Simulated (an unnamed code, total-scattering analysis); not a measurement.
**The surroundings of Cl by a first difference**

Two samples of MgCl2 (Mg 33.3, Cl 66.7 atom %; 1050 K, fixed volume; ρ₀ = 0.0317 Å⁻³) differ only in the isotope of Cl: 35Cl (b = 11.7 fm) and 37Cl (b = 3.08 fm). Other lengths: Mg 5.375 fm. The data are simulated by ab initio molecular dynamics with the unnamed code (PBE-D3(BJ), plane waves, PAW default files, Langevin thermostat, no spin, fixed volume), at a lowered cutoff of 330 eV. The average runs over 0.93 ps of 72 atoms, so shells between rare elements are rough. Mean temperature 1030 K, largest m.s.d. 1.63 Å², energy drift -7 meV an atom (last third less first, no steady trend), Langevin friction 10 ps⁻¹; the first quarter of the run is discarded. Preparation: a classical melt of SiO2 with the elements renamed and the cell rescaled, then 0.3 ps at 1560 K with a cheaper basis and a friction of 10 ps⁻¹ (mean temperature of the first stage 1895 K), too short to forget the start in full. So short a stretch relaxes bonds and nearest shells but still remembers its start. It is a liquid as far as so short a run tells. The partials come from the cell's reciprocal vectors below 4 Å⁻¹ and from g(r) above; absorption, incoherent and inelastic scattering are left out. F(Q) = Σ ci cj bi bj (Sij − 1), in barn per steradian and atom:

```
Q (Å⁻¹)    35Cl    37Cl  difference
    0.6  -0.803  -0.117      -0.685
    0.9  -0.746  -0.086      -0.660
    1.2  -0.583  -0.029      -0.553
    1.5  -0.630  -0.049      -0.581
    1.8  -0.047  -0.044      -0.004
    2.1   0.372  -0.036       0.408
    2.4  -0.038  -0.015      -0.022
    2.7  -0.208  -0.014      -0.195
    3.0  -0.084   0.022      -0.105
    3.3   0.140   0.047       0.093
    3.6   0.258   0.049       0.209
    3.9   0.120   0.002       0.118
    4.2  -0.103  -0.030      -0.072
    4.5  -0.190  -0.034      -0.155
    4.8  -0.136  -0.024      -0.113
    5.1  -0.023  -0.006      -0.017
    5.4   0.072   0.012       0.059
    5.7   0.095   0.020       0.075
    6.0   0.068   0.017       0.051
    6.3   0.026   0.008       0.018
    6.6  -0.018  -0.002      -0.016
    6.9  -0.049  -0.011      -0.037
    7.2  -0.049  -0.014      -0.036
    7.5  -0.028  -0.009      -0.020
    7.8  -0.002  -0.001       0.000
    8.1   0.020   0.005       0.015
    8.4   0.030   0.008       0.022
    8.7   0.029   0.008       0.021
    9.0   0.013   0.004       0.009
    9.3  -0.008  -0.002      -0.006
    9.6  -0.015  -0.005      -0.010
    9.9  -0.016  -0.005      -0.011
   10.2  -0.022  -0.005      -0.017
   10.5  -0.010  -0.002      -0.009
   10.8   0.014   0.003       0.011
```

The first difference in real space, ΔG(r), in barn (from the pair functions, so without the broadening of a finite Q range):

first difference G(r), r (Å) and value: 1.70 -0.760, 1.78 -0.760, 1.86 -0.760, 1.94 -0.760, 2.02 -0.756, 2.10 -0.668, 2.18 -0.310, 2.26 0.300, 2.34 0.670, 2.42 0.584, 2.50 0.199, 2.58 -0.131, 2.66 -0.400, 2.74 -0.506, 2.82 -0.579, 2.90 -0.628, 2.98 -0.566, 3.06 -0.476, 3.14 -0.314, 3.22 -0.156, 3.30 0.031, 3.38 0.242, 3.46 0.372, 3.54 0.603, 3.62 0.589, 3.70 0.602, 3.78 0.638, 3.86 0.534, 3.94 0.518, 4.02 0.450, 4.10 0.392, 4.18 0.209, 4.26 0.105, 4.34 0.023, 4.42 -0.074, 4.50 -0.103, 4.58 -0.162, 4.66 -0.190, 4.74 -0.182, 4.82 -0.216, 4.90 -0.199

Q: What does the difference say of the neighbours of Cl?

Pairs without Cl cancel. ΔG(r) = Σ W [g(r) − 1] with W = 2 c(Cl) c(j) b(j) Δb, and c(Cl)² (b₁² − b₂²) for Cl–Cl: Cl–Mg 0.2059, Cl–Cl 0.5662 barn. At small r, ΔG → −ΣW = -0.772; in this finite cell the Cl–Cl term carries (N − 1)/N with N = 48 atoms of Cl, which gives -0.760.

The first feature, at 2.35 Å, is Cl–Mg. n = 4πρ₀ c(Mg)/W ∫ r² [ΔG − ΔG(0)] dr up to 3.42 Å gives 3.8 Mg around each Cl; the coordinates give 2.26 up to 3.42 Å; other pairs of Cl reach into the range with their own weights.

Shells of Cl from the coordinates: Mg–Cl at 2.35 Å, 2.3 neighbours to 3.42 Å; Cl–Cl at 3.75 Å, 11.1 neighbours to 5.04 Å, a soft count (first peaks with a usable minimum only).

Measured cost of this study's runs, whether or not they are used above (unnamed code, PBE-D3(BJ), MgCl2, 72 atoms, k-mesh 1×1×1), all on 4 threads of Arm Neoverse V2, shared host:

| run | cutoff | wall time |
| --- | --- | --- |
| dynamics stopped short of 137 steps | 320 eV | 16 min |
| dynamics stopped short of 534 steps | 330 eV | 67 min |

[Logs are printed without paths, hosts, clocks, repeated set-up lines and the standing remarks that a program may print on its own settings, such as how far it seeks lower states.]
